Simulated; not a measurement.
**Mo2CO2 MXene monolayer in a perpendicular field**

Aim: how the Mo2CO2 MXene monolayer screens a field along its normal, and what the field does to its bands. A positive field points along +c.

Method: plane-wave DFT, PBE-D3(BJ), built-in PAW, in the first sound run; inputs show where later runs differ.

## 1. The structure

The cell holds 5 atoms: 2 O, 2 Mo and 1 C. Cell: a = 3.025 Å, b = 3.025 Å, c = 22.519 Å, α = 90.0°, β = 90.0°, γ = 120.0°. Vacuum lies along c.

## 2. Relaxing the slab

The starting cell is a guess, so the in-plane lattice and the atoms are relaxed first, with the slab cut off from its images along the normal. The program lengthens the vector along the normal by itself, so c and the volume that it reports differ from the typed ones.

Contents of input.yaml:

```yaml
crystal:
  lattice:
    - [3.024736, 0.0, 0.0]
    - [-1.512368, 2.6194982157, 0.0]
    - [0.0, 0.0, 22.5190393187]
  atoms:
    - { symbol: O, position: [0.3333333333, 0.6666666667, 0.3996618094] }
    - { symbol: Mo, position: [0.6666666667, 0.3333333333, 0.4470012809] }
    - { symbol: C, position: [0.0, 0.0, 0.5] }
    - { symbol: Mo, position: [0.3333333333, 0.6666666667, 0.5529987191] }
    - { symbol: O, position: [0.6666666667, 0.3333333333, 0.6003381906] }
  periodic: [true, true, false]
kpoints:
  mp_grid: { grid: [12, 12, 1] }
hamiltonian:
  xc: pbe
  dispersion: d3bj
scf:
  occupations: { method: fermi_dirac, width: 0.05 }
  convergence: { dr2_threshold: 1.0e-09 }
relax:
  f_tol: 0.004
  max_steps: 90
  cell: {}
output:
  write_potential: true
  write_density: true
  volumetric_format: npy
```

Started as:

```sh
$ dft run input.yaml --threads 2 --pin off --max-ram 3072MiB --backend cpu --events-out ev --progress --plain --runs-dir out
```

Numbers of over 12 decimals in the logs are rounded to 6 here.

The log of the run:

```text
Warning: crystal.periodic: the lattice vector that does not repeat stood 0.000° off the slab's normal, 22.519 Å along it as the deck builds it. The run solves the slab on a vector along the normal, 32.838 Å long, with every atom where it was (on the deck's vector they left 18.00 Å outside them, and the widest stretch free of ions among them is 1.19 Å). A fractional position that the run reports is one of the run's ce [...]
Warning: relax.cell: scf.convergence.dr2_threshold = 1e-9 eV is looser than the 2.37188834815e-10 eV advised for a relaxation that steers and ends on the stress (1e-10 eV for each atom of the cell: 5, times the square of relax.cell.stress_2d_tol = 0.05 N/m over 14.5 Å (the atoms' height at the walk's start and 5 Å past either face), 3.444e-2 GPa, over a crystal's default 0.05). What an SCF threshold leaves in a stress goes as its square root, and in the free energy as the threshold itself, and one threshold admits the most on a small cell: [figures from the program's tests cut] Set scf.convergence.dr2_threshold to 2.37188834815e-10 eV or tighter. [rest of the remark cut]
crystal.periodic: the lattice vector that does not repeat stood 0.000° off the slab's normal, 22.519 Å along it as the deck builds it. The run solves the slab on a vector along the normal, 32.838 Å long, with every atom where it was (on the deck's vector they left 18.00 Å outside them, and the widest stretch free of ions among them is 1.19 Å). A fractional position that the run reports is one of the run's cell, which [...]
Engine: dft, aarch64-unknown-linux-gnu
Pseudopotentials: kind: paw
Pseudopotential: O, paw, valence charge 6, recommended cutoff 420 eV (normal), O.paw
Pseudopotential: Mo, paw, valence charge 14, recommended cutoff 420 eV (normal), Mo.paw
Pseudopotential: C, paw, valence charge 4, recommended cutoff 420 eV (normal), C.paw
Functional definition: PBE
  parameter kappa = 0.804
  parameter beta = 0.066725
  exchange = pbe_x(kappa = kappa, mu = beta*pi^2/3)
  correlation = pbe_c(beta = beta)
Crystal: 5 atoms, lattice volume = 260.186 Å³
Basis set: ecut = 420 eV, 5017 PW (Γ), exchange–correlation on 48×48×450 points (8 copies of the dense FFT grid, shifted against one another)
Bands: 27, of which v1, the nominal top of the filled ones, is band 22 counted from 1 (21 counted from 0)
Symmetry: 12 space group operations
Space group: P-3m1 (ITA 164), of the structure as read, at distance tolerance 6.4e-5 Å
k-points: 19 of 144
Non-local potential: O, projectors of the file, l = 0: 2, l = 1: 2, l = 2: 1
Non-local potential: Mo, projectors of the file, l = 0: 3, l = 1: 2, l = 2: 2, l = 3: 1
Non-local potential: C, projectors of the file, l = 0: 2, l = 1: 2, l = 2: 1
PAW form: soft (Blöchl's): semilocal exchange-correlation on the pseudo side does not see the compensation charge
PAW one-centre angular grid: O, 110 points (default); XC on 64 Gauss nodes
PAW one-centre angular grid: Mo, 590 points (default); XC on 64 Gauss nodes
PAW one-centre angular grid: C, 110 points (default); XC on 64 Gauss nodes
Initial density: superposition of atomic densities (neutral atoms: chi_scale 0, normalization atom), corrected by the library's trained network
Initial wavefunctions: pseudopotential atomic-orbital guess
Functional: x = pbe(κ = 0.804, μ = 0.219515), c = pbe(β = 0.066725)
SCF iter   1: F=—  HF=-11298.445872 eV  |F-HF|=—  |Δ(HF+E_count)|=         —  Δρ=5.18e-3  dr2=7.33e-2  ethr=1.77e-3  ⟨swp⟩=14.7  Hψ=4237  notcnv=0
preconditioner: auto → LDOS  [metal: Δε(μ)=0.021 eV  Ē_g=8.830 eV  σ=0.050 eV  W_gap=0.10  n_scr=20 (ndim 8)  ℏωp=12.2 eV  f_vac=0.779  D(μ)=4.01/eV (n_scr^D=16)  β→1.0]
SCF iter   2: F=—  HF=-11298.437272 eV  |F-HF|=—  |Δ(HF+E_count)|=   8.60e-3  Δρ=2.84e-3  dr2=1.36e-2  ethr=1.67e-4  ⟨swp⟩=3.3  Hψ=1398  notcnv=0
SCF iter   3: F=—  HF=-11298.436428 eV  |F-HF|=—  |Δ(HF+E_count)|=   8.44e-4  Δρ=8.57e-4  dr2=1.59e-3  ethr=3.08e-5  ⟨swp⟩=3.4  Hψ=1290  notcnv=0
SCF iter   4: F=—  HF=-11298.436356 eV  |F-HF|=—  |Δ(HF+E_count)|=   7.23e-5  Δρ=1.82e-4  dr2=7.20e-5  ethr=3.60e-6  ⟨swp⟩=3.0  Hψ=1007  notcnv=0
SCF iter   5: F=—  HF=-11298.436407 eV  |F-HF|=—  |Δ(HF+E_count)|=   5.14e-5  Δρ=5.28e-5  dr2=8.17e-6  ethr=1.64e-7  ⟨swp⟩=3.9  Hψ=1340  notcnv=0
SCF iter   6: F=—  HF=-11298.436417 eV  |F-HF|=—  |Δ(HF+E_count)|=   1.02e-5  Δρ=9.73e-6  dr2=1.47e-7  ethr=1.86e-8  ⟨swp⟩=3.5  Hψ=1211  notcnv=0
SCF iter   7: F=—  HF=-11298.436421 eV  |F-HF|=—  |Δ(HF+E_count)|=   4.06e-6  Δρ=2.47e-6  dr2=1.20e-8  ethr=3.35e-10  ⟨swp⟩=4.0  Hψ=1451  notcnv=0
SCF iter   8: F=-11298.436421 eV  HF=-11298.436421 eV  |F-HF|=3.03e-8  |Δ(HF+E_count)|=   1.26e-7  Δρ=6.54e-7  dr2=8.92e-10  ethr=2.27e-12  ⟨swp⟩=15.4  Hψ=5522  notcnv=0
SCF 1 converged in 8 iterations: F = -11298.436421 eV  dr2 = 8.92e-10
  greatest PAW one-centre occupation: 0.998 electrons in one spin orbital (limit 2), on the Mo atom at site 3 (counted from 0), in its partial waves of l = 0
relax step   1: F+E_penalty+E_count = -11298.43642149 eV  Δ(F+E_penalty+E_count) = +0.000e0 eV  max|allowed force component| = 1.609e0 eV/Å  Δτ_max = 0.0000 Å  P = +6.374 N/m  Ω = 260.186 Å³  fix = [c, alpha, beta]  reactions: c +0.000 N/m  (8 SCF iters, accepted)
Crystal: 5 atoms, lattice volume = 268.329 Å³
Basis set: ecut = 420 eV, 5233 PW (Γ), exchange–correlation on 48×48×450 points (8 copies of the dense FFT grid, shifted against one another)
Initial density: handed on by an earlier stage of this run
Initial wavefunctions: those handed on with the density
iter 1 solved again at ethr=6.30e-5 eV; its pass at ethr=3.10e-3 eV (dr2=2.77e-2 eV) is discarded
SCF iter   1: F=—  HF=-11298.596958 eV  |F-HF|=—  |Δ(HF+E_count)|=         —  Δρ=4.40e-3  dr2=2.95e-2  ethr=6.30e-5  ⟨swp⟩=4.3  Hψ=5362  notcnv=0
preconditioner: auto → LDOS  [insulator: Δε(μ)=0.141 eV  Ē_g=8.581 eV  σ=0.050 eV  W_gap=0.52  n_scr=20 (ndim 8)  ℏωp=12.0 eV  f_vac=0.781  D(μ)=1.94/eV (n_scr^D=10)  ε∞_Penn≈3.0  β→1.0]
SCF iter   2: F=—  HF=-11298.597566 eV  |F-HF|=—  |Δ(HF+E_count)|=   6.08e-4  Δρ=2.21e-3  dr2=1.53e-2  ethr=6.30e-5  ⟨swp⟩=3.6  Hψ=1499  notcnv=0
SCF iter   3: F=—  HF=-11298.593425 eV  |F-HF|=—  |Δ(HF+E_count)|=   4.14e-3  Δρ=6.60e-4  dr2=1.41e-3  ethr=3.47e-5  ⟨swp⟩=3.0  Hψ=1256  notcnv=0
SCF iter   4: F=—  HF=-11298.593140 eV  |F-HF|=—  |Δ(HF+E_count)|=   2.85e-4  Δρ=1.14e-4  dr2=4.25e-5  ethr=3.20e-6  ⟨swp⟩=3.4  Hψ=1207  notcnv=0
SCF iter   5: F=—  HF=-11298.593137 eV  |F-HF|=—  |Δ(HF+E_count)|=   3.37e-6  Δρ=3.64e-5  dr2=2.79e-6  ethr=9.66e-8  ⟨swp⟩=3.3  Hψ=1233  notcnv=0
[...]
SCF iter   8: F=-11298.602700 eV  HF=-11298.602700 eV  |F-HF|=4.89e-9  |Δ(HF+E_count)|=   7.12e-8  Δρ=4.91e-7  dr2=4.40e-10  ethr=2.27e-12  ⟨swp⟩=14.6  Hψ=5159  notcnv=0
SCF 3 converged in 8 iterations: F = -11298.602700 eV  dr2 = 4.40e-10
relax step   3: F+E_penalty+E_count = -11298.60269967 eV  Δ(F+E_penalty+E_count) = -9.549e-3 eV  max|allowed force component| = 5.761e-1 eV/Å  Δτ_max = 0.0336 Å  P = +0.672 N/m  Ω = 268.507 Å³  energy of the carried Pulay correction = -5.837e-3 eV  fix = [c, alpha, beta]  reactions: c +0.000 N/m  (8 SCF iters, accepted)
[...]
relax step   4: F+E_penalty+E_count = -11298.61085905 eV  Δ(F+E_penalty+E_count) = -8.159e-3 eV  max|allowed force component| = 1.004e-1 eV/Å  Δτ_max = 0.0236 Å  P = +0.210 N/m  Ω = 267.626 Å³  energy of the carried Pulay correction = -5.228e-3 eV  fix = [c, alpha, beta]  reactions: c +0.000 N/m  (8 SCF iters, accepted)
[...]
relax step   5: F+E_penalty+E_count = -11298.61196034 eV  Δ(F+E_penalty+E_count) = -1.101e-3 eV  max|allowed force component| = 3.345e-3 eV/Å  Δτ_max = 0.0144 Å  P = -0.147 N/m  Ω = 268.776 Å³  energy of the carried Pulay correction = -6.023e-3 eV  fix = [c, alpha, beta]  reactions: c -0.000 N/m  (7 SCF iters, accepted)
[...]
relax step   6: F+E_penalty+E_count = -11298.61210858 eV  Δ(F+E_penalty+E_count) = -1.482e-4 eV  max|allowed force component| = 2.860e-3 eV/Å  Δτ_max = 0.0006 Å  P = -0.011 N/m  Ω = 268.598 Å³  energy of the carried Pulay correction = -5.901e-3 eV  fix = [c, alpha, beta]  reactions: c -0.000 N/m  (6 SCF iters, accepted)
[...]
relax step   7: F+E_penalty+E_count = -11298.61930818 eV  Δ(F+E_penalty+E_count) = -7.200e-3 eV  max|allowed force component| = 3.304e-3 eV/Å  Δτ_max = 0.0000 Å  P = +0.164 N/m  Ω = 268.598 Å³  fix = [c, alpha, beta]  reactions: c +0.000 N/m  stress off target by 1.64e-1 N/m on what of the cell is left free  SCF on the basis re-selected at this cell (its energy is not comparable with the rows above)  (5 SCF iters)
[...]
relax step   8: F+E_penalty+E_count = -11298.61919114 eV  Δ(F+E_penalty+E_count) = +1.170e-4 eV  max|allowed force component| = 1.783e-4 eV/Å  Δτ_max = 0.0008 Å  P = +0.007 N/m  Ω = 268.816 Å³  energy of the carried Pulay correction = -1.529e-4 eV  fix = [c, alpha, beta]  reactions: c +0.000 N/m  (6 SCF iters, accepted)
iter 1 solved again at ethr=7.21e-7 eV; its pass at ethr=3.10e-3 eV (dr2=3.17e-4 eV) is discarded
SCF iter   1: F=—  HF=-11298.619056 eV  |F-HF|=—  |Δ(HF+E_count)|=         —  Δρ=1.79e-5  dr2=4.56e-8  ethr=7.21e-7  ⟨swp⟩=6.4  Hψ=6684  notcnv=0
eigensolver tolerance schedule: the retry pair's looser diagonalisation over-reported the residual by 6960.74 of it (diagonalisation noise at an unbounded share of the residual, at the tolerance the schedule requests for it); recorded, not acted on — ethr = c·dr2/N_el stays at c = 1.0e-1
preconditioner: auto → LDOS  [insulator: Δε(μ)=0.163 eV  Ē_g=8.499 eV  σ=0.050 eV  W_gap=0.58  n_scr=20 (ndim 8)  ℏωp=12.0 eV  f_vac=0.779  D(μ)=1.71/eV (n_scr^D=10)  ε∞_Penn≈3.0  β→1.0]
SCF iter   2: F=—  HF=-11298.619304 eV  |F-HF|=—  |Δ(HF+E_count)|=   2.48e-4  Δρ=5.75e-6  dr2=1.47e-7  ethr=1.04e-10  ⟨swp⟩=6.8  Hψ=2565  notcnv=0
SCF iter   3: F=—  HF=-11298.619304 eV  |F-HF|=—  |Δ(HF+E_count)|=   4.40e-9  Δρ=1.28e-6  dr2=3.54e-9  ethr=1.04e-10  ⟨swp⟩=3.3  Hψ=1005  notcnv=0
SCF iter   4: F=—  HF=-11298.619304 eV  |F-HF|=—  |Δ(HF+E_count)|=   1.06e-7  Δρ=7.05e-7  dr2=1.20e-9  ethr=2.27e-12  ⟨swp⟩=19.2  Hψ=5613  notcnv=0
SCF iter   5: F=-11298.619304 eV  HF=-11298.619304 eV  |F-HF|=1.09e-7  |Δ(HF+E_count)|=   3.11e-9  Δρ=1.81e-7  dr2=2.49e-10  ethr=2.27e-12  ⟨swp⟩=12.5  Hψ=4197  notcnv=0
SCF 9 converged in 5 iterations: F = -11298.619304 eV  dr2 = 2.49e-10
relax step   9: F+E_penalty+E_count = -11298.61930413 eV  Δ(F+E_penalty+E_count) = -1.130e-4 eV  max|allowed force component| = 1.801e-4 eV/Å  Δτ_max = 0.0000 Å  P = +0.008 N/m  Ω = 268.816 Å³  fix = [c, alpha, beta]  reactions: c +0.000 N/m  stress off target by 8.23e-3 N/m on what of the cell is left free  SCF on the basis re-selected at this cell (its energy is not comparable with the rows above)  (5 SCF iters)
basis re-selected at this cell: Δ(F+E_penalty+E_count) = -1.130e-4 eV, ΔP = +0.001 N/m vs the last step (what re-selecting the basis moved, of the pressure what is left beyond the Pulay correction that the steps carried, after the strain that the cell walked since its last selection, with what the two solves' SCF thresholds leave and, on support functions, any second-order correction that the steps lacked; it is no m [...]
WARN: The input density's exchange-correlation potential varies sharply where the density is thin. Do not read a vacuum level from v_tot or v_xc, or from such a field of the output density. On a cell that repeats whose density bears no net charge and no dipole along the vacuum's axis use v_es (v_loc + v_h of the components); under efield.dipole_correction with no amplitude use v_es + v_field, which holds any external [...]
SCF converged after 5 iterations
Free energy (F): -11298.619304 eV
Harris-Foulkes:  -11298.619304 eV  (|F-HF|=1.09e-7)
Internal energy: -11298.604501 eV  (E = F + TS)
E sigma→0 (E₀):  -11298.611903 eV
Entropy (-TS):   -0.014803 eV (-2.961 meV/atom)
Fermi energy:    -6.326251 eV
--- Per-component energies (eV) ---
  E_band       = -1165.044370
  E_kinetic    = 1321.457873
  E_local      = -140096.306824  (includes V_loc(G=0)·N_el)
  E_nonlocal   = 405.254760
  E_hartree    = 69136.878691
  E_xc         = -563.237218
  E_vxc        = -706.755718  (∫ρ·V_xc dr)
  E_paw        = -6815.325237  (= ΣΔE_a)
  E_vpaw       = -362.454033  (= ΣTr[D̂ρ^β])
  E_aug_tail   = 0.004835  (compensation charges beyond the density's cutoff)
  E_ewald      = 65313.898579
  E_disp       = -1.229959  (pairwise vdW)
  E_smearing   = -0.014803  (= −TS)
  E_closure    = 0.000000  (closes the sum)
  Σ components = -11298.619304   (vs F -11298.619304, Δ=0.00e0)
--- Forces (eV/Å), atoms counted from 1 ---
  atom   1  O      0.00000000     0.00000000     0.00007613
  atom   2  Mo    -0.00000000     0.00000000     0.00018009
  atom   3  C      0.00000000     0.00000000     0.00000000
  atom   4  Mo     0.00000000    -0.00000000    -0.00018009
  atom   5  O     -0.00000000    -0.00000000    -0.00007613
  max |Σ_I F_I| component: 2.71e-20 eV/Å
--- 2D stress c σ (N/m, compression-positive) ---
        0.008226       0.000000      -0.000000
        0.000000       0.008226       0.000000
       -0.000000       0.000000       0.000000
  P = ½ c Tr σ = 0.0082 N/m
--- Band table (eV; the first three rows and the last of 19) ---
  k-point 0: bands = [... 18 lower, -8.6690, -8.6690, -8.5951, -8.5951, -6.9470, -6.0421, -6.0421, -4.4442, ... 1 higher]
  k-point 1: bands = [... 18 lower, -9.3639, -8.6347, -8.1610, -7.9020, -6.8858, -5.9444, -5.8998, -4.4712, ... 1 higher]
  k-point 2: bands = [... 18 lower, -9.8895, -8.7766, -8.1760, -7.3724, -6.4597, -5.6916, -5.5758, -4.5250, ... 1 higher]
  k-point 18: bands = [... 18 lower, -10.3624, -10.3624, -6.9264, -6.7865, -6.7865, -4.8362, -4.8362, -4.2159, ... 1 higher]
  the weakly bound empty levels are not read free of the cell's end (no_gap_told)
--- Relaxed structure (7 steps of the walk, 7 accepted, 2 SCFs on fresh bases) ---
  F+E_penalty+E_count = -11298.61930413 eV   max|allowed force component| = 1.801e-4 eV/Å   (the final SCF, on the basis selected at the relaxed cell)
  cell:  # Å, volume = 268.8157 Å³
    - [3.074490, 0.0, 0]
    - [-1.537245, 2.662587, 0]
    - [0, 0, 32.838079]
  atoms:
    - { symbol: O, position: [0.333333, 0.666667, 0.274623] }
    - { symbol: Mo, position: [0.666667, 0.333333, 0.308850] }
    - { symbol: C, position: [0, 0, 0.342880] }
    - { symbol: Mo, position: [0.333333, 0.666667, 0.376910] }
    - { symbol: O, position: [0.666667, 0.333333, 0.411137] }
```

It took 1.8 min on 2 threads of Arm Neoverse N1, shared host; peak memory 0.56 GiB; 3.5 min of CPU time.

The steps of the relaxation:

```csv
step,energy less that of the first step (eV),largest force component (eV/Å),volume (Å³)
1,0.0000,1.6087,260.19
2,-0.1567,0.7207,268.33
3,-0.1663,0.5761,268.51
4,-0.1744,0.1004,267.63
5,-0.1755,0.0033,268.78
6,-0.1757,0.0029,268.60
7*,-0.1829,0.0033,268.60
8,-0.1828,0.0002,268.82
9*,-0.1829,0.0002,268.82
```

Relaxation steps marked * repeat the geometry before them on a plane-wave basis chosen anew for their cell, so energy and pressure can jump there.

The run keeps the 12 symmetry operations that it works with, so distortions that break them were not tested.

```csv
cell as run,before,after,change
a (Å),3.025,3.074,+1.6 %
b (Å),3.025,3.074,+1.6 %
```

The atoms that moved most (Å, along periodic axes as changes of fractional coordinates times the final cell, across vacuum about the mean position):

```csv
atom,dx,dy,dz,length
Mo4,0.000,0.000,-0.076,0.076
Mo2,0.000,0.000,0.076,0.076
O1,0.000,0.000,0.018,0.018
O5,0.000,0.000,-0.018,0.018
```

Final coordinates:

```xyz
5
Lattice="3.0745 0.0000 0.0000 -1.5372 2.6626 0.0000 0.0000 0.0000 32.8381" Properties=species:S:1:pos:R:3
O     0.0000    1.7751    9.0181
Mo    1.5372    0.8875   10.1420
C     0.0000    0.0000   11.2595
Mo    0.0000    1.7751   12.3770
O     1.5372    0.8875   13.5010
```

Numbers from this step:

```yaml
energy_at_zero_smearing: -11298.6119 eV
```

The lattice constant a goes from 3.025 to 3.074 Å.

(Continued in part 2 of 3.)

[Logs are printed without paths, hosts, clocks, repeated set-up lines and the standing remarks that a program may print on its own settings, such as how far it seeks lower states.]

[Hosts, paths, dates, database ids (printed as entryN), source tags and the programs' standing remarks are cut or masked in the printed files.]

[Maps of the electrostatic potential energy from the program leave out the sawtooth potential of an applied field or a dipole correction, so their vacuum need not be flat; planar profiles and work functions include it.]
